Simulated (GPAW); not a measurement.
# B K ELNES/XANES of B on a P site (antisite) in BP monolayer from DFT

What would an atomic-resolution core-loss or X-ray measurement see at and around this defect? System: B on a P site (antisite) in BP monolayer.

Program: GPAW 26.7.0. Level of theory: X-ray absorption from dipole matrix elements to empty bands, plane-wave PAW PBE. Results are calculated unless marked as measured.

**1. The structure**

The cell holds 14 atoms: 8 B and 6 P. Cell: a = 8.493 Å, b = 8.493 Å, c = 10.400 Å, α = 90.0°, β = 90.0°, γ = 120.0°. It derives from BP. B on a P site (antisite), neutral, in a 14-site supercell of BP monolayer. Vacuum lies along c.

Structure file:

```cif
data_structure
_symmetry_space_group_name_H-M 'P 1'
_symmetry_Int_Tables_number 1
_cell_length_a 8.4929
_cell_length_b 8.4929
_cell_length_c 10.4000
_cell_angle_alpha 90.000
_cell_angle_beta 90.000
_cell_angle_gamma 120.000
_cell_volume 649.64
loop_
_atom_site_label
_atom_site_type_symbol
_atom_site_fract_x
_atom_site_fract_y
_atom_site_fract_z
_atom_site_occupancy
B1 B 0.00000 0.00000 0.50000 1
B2 B 0.42857 0.14286 0.50000 1
B3 B 0.85714 0.28571 0.50000 1
B4 B 0.28571 0.42857 0.50000 1
B5 B 0.71429 0.57143 0.50000 1
B6 B 0.14286 0.71429 0.50000 1
B7 B 0.57143 0.85714 0.50000 1
B8 B 0.76190 0.80952 0.50000 1
P9 P 0.19048 0.95238 0.50000 1
P10 P 0.61905 0.09524 0.50000 1
P11 P 0.04762 0.23810 0.50000 1
P12 P 0.47619 0.38095 0.50000 1
P13 P 0.90476 0.52381 0.50000 1
P14 P 0.33333 0.66667 0.50000 1
```

**2. Relaxation**

The cell was built by hand, so its atoms are relaxed first: near-edge features follow bond lengths closely.

Input file relax.py:

```python
import numpy as np
from ase import Atoms
from ase.parallel import parprint, paropen
from gpaw import GPAW, PW, FermiDirac, Mixer, MixerDif, setup_paths
from ase.optimize import BFGS

atoms = Atoms('B8P6',
    cell=[[-8.025, 2.77994155, 0],
     [1.605, -8.33982464, 0],
     [0, 0, 10.4]],
    scaled_positions=[[0, 0, 0.5],
     [0.4285714, 0.1428571, 0.5],
     [0.8571429, 0.2857143, 0.5],
     [0.2857143, 0.4285714, 0.5],
     [0.7142857, 0.5714286, 0.5],
     [0.1428571, 0.7142857, 0.5],
     [0.5714286, 0.8571429, 0.5],
     [0.7619048, 0.8095238, 0.5],
     [0.1904762, 0.952381, 0.5],
     [0.6190476, 0.0952381, 0.5],
     [0.047619, 0.2380952, 0.5],
     [0.4761905, 0.3809524, 0.5],
     [0.9047619, 0.5238095, 0.5],
     [0.3333333, 0.6666667, 0.5]],
    pbc=True)
atoms.calc = GPAW(legacy_gpaw=True, mode=PW(400, force_complex_dtype=True), xc='PBE', setups={},
    kpts={'size': (3, 3, 1), 'gamma': True}, occupations=FermiDirac(0.08),
    charge=0, mixer=Mixer(0.05, 8, 50), maxiter=150,
    convergence={'density': 0.0001, 'eigenstates': 1e-6}, txt='relax.txt')
steps = []
opt = BFGS(atoms, logfile='-')
opt.attach(lambda: steps.append([atoms.get_potential_energy(), float(np.linalg.norm(atoms.get_forces(), axis=1).max())]))
done = opt.run(fmax=0.06, steps=35)
out = dict(done=bool(done), steps=steps, frac=atoms.get_scaled_positions().tolist())
import json
with paropen('out.json', 'w') as f:
    json.dump(out, f)
```

Run with:

```
$ OMP_NUM_THREADS=1 mpirun -n 4 gpaw python relax.py
```

Numbers of over 12 decimals in the logs are rounded to 6 here.

What it wrote:

```text
Input parameters:
  convergence: {density: 0.0001,
                eigenstates: 1e-06}
  kpts: {gamma: True,
         size: (3, 3, 1)}
  maxiter: 150
  mixer: {backend: pulay,
          beta: 0.05,
          method: separate,
          nmaxold: 8,
          weight: 50}
  mode: {ecut: 400.0,
         force_complex_dtype: True,
         name: pw}
  occupations: {fixmagmom: False,
                name: fermi-dirac,
[...]
13 P     0.01741    0.00465    0.00000
Step     Time          Energy          fmax
BFGS:    0 00:02:27      -83.142664        1.986201
BFGS:    1 00:02:44      -83.310758        1.503669
BFGS:    2 00:03:04      -83.553208        0.516730
BFGS:    3 00:03:18      -83.569367        0.302837
BFGS:    4 00:03:32      -83.578547        0.107595
BFGS:    5 00:03:41      -83.579391        0.089568
BFGS:    6 00:03:52      -83.581588        0.061048
BFGS:    7 00:04:02      -83.582159        0.041506
[key lines of the parts left out:]
Converged after 8 iterations.
Dipole moment: (1.864785, -8.802389, 0.000000) |e|*Ang
Free energy:    -83.582159
Fermi level: -2.49265
```

Elapsed: 2 min, on 4 MPI ranks of Arm Neoverse V1, shared host; peak memory 0.25 GiB; 8.2 min of CPU time.

In 7 steps the energy fell by 424 meV (energies extrapolated to zero smearing) and the largest force to 0.042 eV/Å. Atom 5 (B; the text counts from 1, the script from 0) is among those that moved most, by 0.13 Å.

**3. The field without a hole**

A plain self-consistent run shows whether there is a gap, which decides the set-up of the core-hole run.

Input file scf.py:

```python
import numpy as np
from ase import Atoms
from ase.parallel import parprint, paropen
from gpaw import GPAW, PW, FermiDirac, Mixer, MixerDif, setup_paths
from gpaw.test import gen
setup_paths.insert(0, '.')
gen('B', name='nch1s', xcname='PBE', corehole=(1, 0, 0), write_xml=True)
from gpaw.mpi import world
world.barrier()

atoms = Atoms('B8P6',
    cell=[[-8.025, 2.77994155, 0],
     [1.605, -8.33982464, 0],
     [0, 0, 10.4]],
    scaled_positions=[[0.9835825, 0.987053, 0.5],
     [0.4285711, 0.142857, 0.5],
     [0.8562683, 0.287205, 0.5],
     [0.2842242, 0.4262063, 0.5],
     [0.7177561, 0.5878467, 0.5],
     [0.1452221, 0.7151604, 0.5],
     [0.5843748, 0.8536726, 0.5],
     [0.7619042, 0.809524, 0.5],
     [0.1859213, 0.9534327, 0.5],
     [0.6179954, 0.0896315, 0.5],
     [0.0455314, 0.232753, 0.5],
     [0.4817975, 0.385507, 0.5],
     [0.9015073, 0.5258974, 0.5],
     [0.3386753, 0.6699208, 0.5]],
    pbc=True)
atoms.calc = calc = GPAW(legacy_gpaw=True, mode=PW(400, force_complex_dtype=True), xc='PBE', setups={7: 'nch1s'},
    kpts={'size': (3, 3, 1), 'gamma': True}, occupations=FermiDirac(0.05),
    charge=0, mixer=Mixer(0.05, 8, 50), maxiter=150,
    convergence={'density': 0.0001, 'eigenstates': 1e-6}, txt='scf.txt')
energy = atoms.get_potential_energy() + calc.get_reference_energy()
ef = calc.get_fermi_level()
out = dict(energy=energy, fermi=ef, forces=atoms.get_forces().tolist())
parprint(f'all-electron energy {energy:.4f} eV, Fermi level {ef:.4f} eV')
ev = np.array([[calc.get_eigenvalues(k, s) for k in range(len(calc.get_ibz_k_points()))] for s in range(calc.get_number_of_spins())])
out['homo'], out['lumo'], out['counts'] = ev[ev < ef].max(), ev[ev > ef].min(), sorted(set((ev < ef).sum((0, 2)).tolist()))
out['filled'] = (ev[:, 0] < ef).sum(1).tolist()
import json
with paropen('out.json', 'w') as f:
    json.dump(out, f)
```

Run with:

```
$ OMP_NUM_THREADS=1 mpirun -n 4 gpaw python scf.py
```

What it wrote:

```text
Input parameters:
  convergence: {density: 0.0001,
                eigenstates: 1e-06}
  kpts: {gamma: True,
         size: (3, 3, 1)}
  maxiter: 150
  mixer: {backend: pulay,
          beta: 0.05,
          method: separate,
          nmaxold: 8,
          weight: 50}
  mode: {ecut: 400.0,
         force_complex_dtype: True,
         name: pw}
  occupations: {fixmagmom: False,
                name: fermi-dirac,
                width: 0.05}
  setups: {7: nch1s}
  xc: PBE

Initialize ...

[... PAW data sets ...]

Reference energy: -61173.398554  # eV

Spin-paired calculation

[... convergence settings ...]
Symmetries present (total): 2
  [... symmetry matrices ...]

9 k-points: 3 x 3 x 1 Monkhorst-Pack grid
5 k-points in the irreducible part of the Brillouin zone
       k-points in crystal coordinates                weights
   0:     0.00000000    0.00000000    0.00000000          1/9
   1:     0.00000000    0.33333333    0.00000000          2/9
   2:     0.33333333   -0.33333333    0.00000000          2/9
   3:     0.33333333    0.00000000    0.00000000          2/9
   4:     0.33333333    0.33333333    0.00000000          2/9

Wave functions: Plane wave expansion
  Cutoff energy: 400.000 eV
  Number of coefficients (min, max): 11766, 11788
  Pulay-stress correction: 0.000000 eV/Ang^3 (de/decut=0.000000)
  Using FFTW library
  Wavefunction extrapolation:
    Improved wavefunction reuse through dual PAW basis

Occupation numbers: Fermi-Dirac:
  width: 0.0500  # eV

Eigensolver
   Davidson(niter=2)

Densities:
  Coarse grid: 40*40*48 grid
  Fine grid: 80*80*96 grid
  Total Charge: 0.000000

Density mixing:
  Method: separate
  Backend: pulay
  Linear mixing parameter: 0.05
  old densities: 8
  Width of damping distribution: 1.1
  Damping of long wavelength oscillations: 50

[... Hamiltonian set-up ...]
Number of atoms: 14
Number of atomic orbitals: 56
Number of bands in calculation: 37
Number of valence electrons: 54
Bands to converge: occupied

... initialized

Initializing position-dependent things.

Density initialized from atomic densities
Creating initial wave functions:
  37 bands from LCAO basis set

            B    P  B

           P  B    P  B    P
             B       P
         B      B       B
                       P

Atomic positions and initial magnetic moments

Positions:
   0 B     -6.309029   -5.497547    5.200000    ( 0.0000,  0.0000,  0.0000)
   1 B     -3.209998    0.000000    5.200000    ( 0.0000,  0.0000,  0.0000)
   2 B     -6.410589   -0.014864    5.200000    ( 0.0000,  0.0000,  0.0000)
   3 B     -1.596838   -2.764359    5.200000    ( 0.0000,  0.0000,  0.0000)
   4 B     -4.816499   -2.907218    5.200000    ( 0.0000,  0.0000,  0.0000)
   5 B     -0.017575   -5.560603    5.200000    ( 0.0000,  0.0000,  0.0000)
   6 B     -3.319463   -5.494952    5.200000    ( 0.0000,  0.0000,  0.0000)
[...]
11 P     -3.247686   -1.875692    5.200000    ( 0.0000,  0.0000,  0.0000)
  12 P     -6.390531   -1.879754    5.200000    ( 0.0000,  0.0000,  0.0000)
  13 P     -1.642646   -4.645524    5.200000    ( 0.0000,  0.0000,  0.0000)

Unit cell:
           periodic     x           y           z      points  spacing
  1. axis:    yes   -8.025000    2.779942    0.000000    40     0.1839
  2. axis:    yes    1.605000   -8.339825    0.000000    40     0.1839
  3. axis:    yes    0.000000    0.000000   10.400000    48     0.2167

  Lengths:   8.492862   8.492862  10.400000
  Angles:   90.000000  90.000000 120.000000

Effective grid spacing dv^(1/3) = 0.2038

iter:   1   -88.443716
iter:   2   -87.924101   -0.61  -0.73
iter:   3   -85.241300   -1.15  -0.74
iter:   4   -84.471941   -1.76  -0.89
iter:   5   -83.627716   -1.47  -0.99
iter:   6   -84.062094   -1.41  -1.35
iter:   7   -83.720007   -2.46  -1.31
iter:   8   -83.679061   -2.86  -1.52
iter:   9   -83.635665   -3.20  -1.57
iter:  10   -83.552239   -2.28  -1.66
iter:  11   -83.559171   -3.34  -2.27
iter:  12   -83.550534c  -3.78  -2.31
iter:  13   -83.548708c  -4.15  -2.58
iter:  14   -83.548817c  -4.91  -3.30
iter:  15   -83.548774c  -5.72  -3.31
iter:  16   -83.548739c  -6.14c -3.59
iter:  17   -83.548839c  -5.94  -3.60
iter:  18   -83.548792c  -6.35c -3.71
iter:  19   -83.548763c  -7.04c -4.32c

Converged after 19 iterations.

Dipole moment: (1.854032, -8.814711, 0.000000) |e|*Ang

Energy contributions relative to reference atoms: (reference = -61173.398554)

Kinetic:        +75.998197
Potential:      -73.688865
External:        +0.000000
XC:             -85.713988
Entropy (-ST):   -0.028585
Local:           -0.129813
SIC:             +0.000000
--------------------------
Free energy:    -83.563056
Extrapolated:   -83.548763

Showing only first 2 kpts
 Kpt  Band  Eigenvalues  Occupancy
  0    25     -2.84101    1.99381
  0    26     -2.84096    1.99380
  0    27     -2.55221    0.99931
  0    28      1.02997    0.00000

  1    25     -2.93470    1.99905
  1    26     -2.70153    1.90378
  1    27     -1.90468    0.00000
  1    28     -0.27659    0.00000

Fermi level: -2.55228

Gap: 0.109 eV
Transition (v -> c):
  (s=0, k=4, n=26, [0.33, 0.33, 0.00]) -> (s=0, k=0, n=27, [0.00, 0.00, 0.00])
Direct/indirect transitions are different
Direct gap: 0.289 eV
Transition at: (s=0, k=0, n=26, [0.00, 0.00, 0.00])

Forces in eV/Ang:
  0 B    -0.01894   -0.00667    0.00000
  1 B     0.00001    0.00005    0.00000
  2 B     0.02054    0.01516    0.00000
  3 B    -0.02326    0.01022    0.00000
  4 B     0.00357    0.01980    0.00000
  5 B     0.00284   -0.02528    0.00000
  6 B     0.01525   -0.01300    0.00000
[...]
11 P     0.01833    0.04644    0.00000
 12 P    -0.00520    0.02237    0.00000
 13 P     0.02235   -0.00682    0.00000
Scalar-relativistic atomic PBE calculation for B (Boron, Z=5)
Core hole in 1s state (1s occupation: 2.0)
300 radial gridpoints.
|------------------------------------------------|
|------------------------------------------------|
[... the atom generator's iteration count ...]

Energy contributions:
-------------------------
Kinetic:      +24.518211
XC:            -3.799311
Potential:    -45.322190
-------------------------
Total:        -24.603290

state      eigenvalue         ekin         rmax
-----------------------------------------------
1s^2.0 :    -6.636470    10.846863        0.210
2s^2.0 :    -0.347030     1.046423        1.517
2p^1.0 :    -0.132526     0.731638        1.578
-----------------------------------------------
(units: Bohr and Hartree)

Generating PAW setup
Kinetic energy of the core from tauc = 21.700730
Cutoffs:
rc(s)=1.200
rc(p)=1.200
rc(d)=1.200
rc(vbar)=1.080
rc(comp)=1.200
rc(nct)=1.200

Kinetic energy of the core states: 21.693726
Charge: 0.0
Core electrons: 2.0
Valence electrons: 3.0
Pseudo-core charge: 0.111564
Shape function alpha=6.944
Pseudo-electron charge 3.104757
state    eigenvalue         norm
--------------------------------
2s(2) :    -0.347030     1.005232
*s    :     0.652970
2p(1) :    -0.132526     0.982729
*p    :     0.867474
*d    :     0.000000
--------------------------------

Diagonalizing with gridspacing h=0.050

state   all-electron     PAW
-------------------------------
2s:      -0.347030    -0.347449
2p:      -0.132526    -0.132867
*d:                    0.040435
*f:                    0.071313
-------------------------------
all-electron energy -61256.9473 eV, Fermi level -2.5523 eV
```

Run time: 28 s. Hardware: 4 MPI ranks; peak memory 0.26 GiB.

The mesh shows a gap of only 0.11 eV, so the system is treated as a metal and the core electron is put at the Fermi level (neutral cell).

**4. Cell without a hole, the energy reference**

The photon energy needs a difference of total energies, so the cell and mesh of the coming hole run are first run without a hole.

scf.py, as its differences from that of step 3:

```diff
@@ -30,3 +30,3 @@
 atoms.calc = calc = GPAW(legacy_gpaw=True, mode=PW(400, force_complex_dtype=True), xc='PBE', setups={7: 'nch1s'},
-    kpts={'size': (3, 3, 1), 'gamma': True}, occupations=FermiDirac(0.05),
+    kpts={'size': (2, 2, 1), 'gamma': True}, occupations=FermiDirac(0.1),
     charge=0, mixer=Mixer(0.05, 8, 50), maxiter=150,
```

What it wrote:

```text
Input parameters:
  convergence: {density: 0.0001,
                eigenstates: 1e-06}
  kpts: {gamma: True,
         size: (2, 2, 1)}
  maxiter: 150
  mixer: {backend: pulay,
          beta: 0.05,
          method: separate,
          nmaxold: 8,
          weight: 50}
  mode: {ecut: 400.0,
         force_complex_dtype: True,
         name: pw}
  occupations: {fixmagmom: False,
                name: fermi-dirac,
[...]
2s(2) :    -0.347030     1.005232
*s    :     0.652970
2p(1) :    -0.132526     0.982729
*p    :     0.867474
*d    :     0.000000
--------------------------------

Diagonalizing with gridspacing h=0.050

state   all-electron     PAW
-------------------------------
2s:      -0.347030    -0.347449
2p:      -0.132526    -0.132867
*d:                    0.040435
*f:                    0.071313
-------------------------------
all-electron energy -61256.8232 eV, Fermi level -2.3595 eV
[key lines of the parts left out:]
Converged after 20 iterations.
Dipole moment: (1.907929, -8.743425, 0.000000) |e|*Ang
Free energy:    -83.490073
Fermi level: -2.35954
```

Wall time 23 s (4 MPI ranks); peak memory 0.34 GiB.

Reference energy: -61256.823 eV with the cores included.

(Continued in part 2 of 2.)

[Banner, clock and machine lines of the logs are left out without a mark of their own.]

[Logs are printed without paths, hosts, clocks, repeated set-up lines and the standing remarks that a program may print on its own settings, such as how far it seeks lower states.]

[Hosts, paths, dates, database ids (printed as entryN), source tags and the programs' standing remarks are cut or masked in the printed files.]

[Lists of maxima count a maximum above −3 eV only where it reaches 4 % of the highest in the window and stands out from its surroundings by 2 % of it (1.5 % where it reaches 55 %); shoulders and weaker maxima are passed over, and of the rest the first, up to two pre-edge ones and the few strongest are named.]
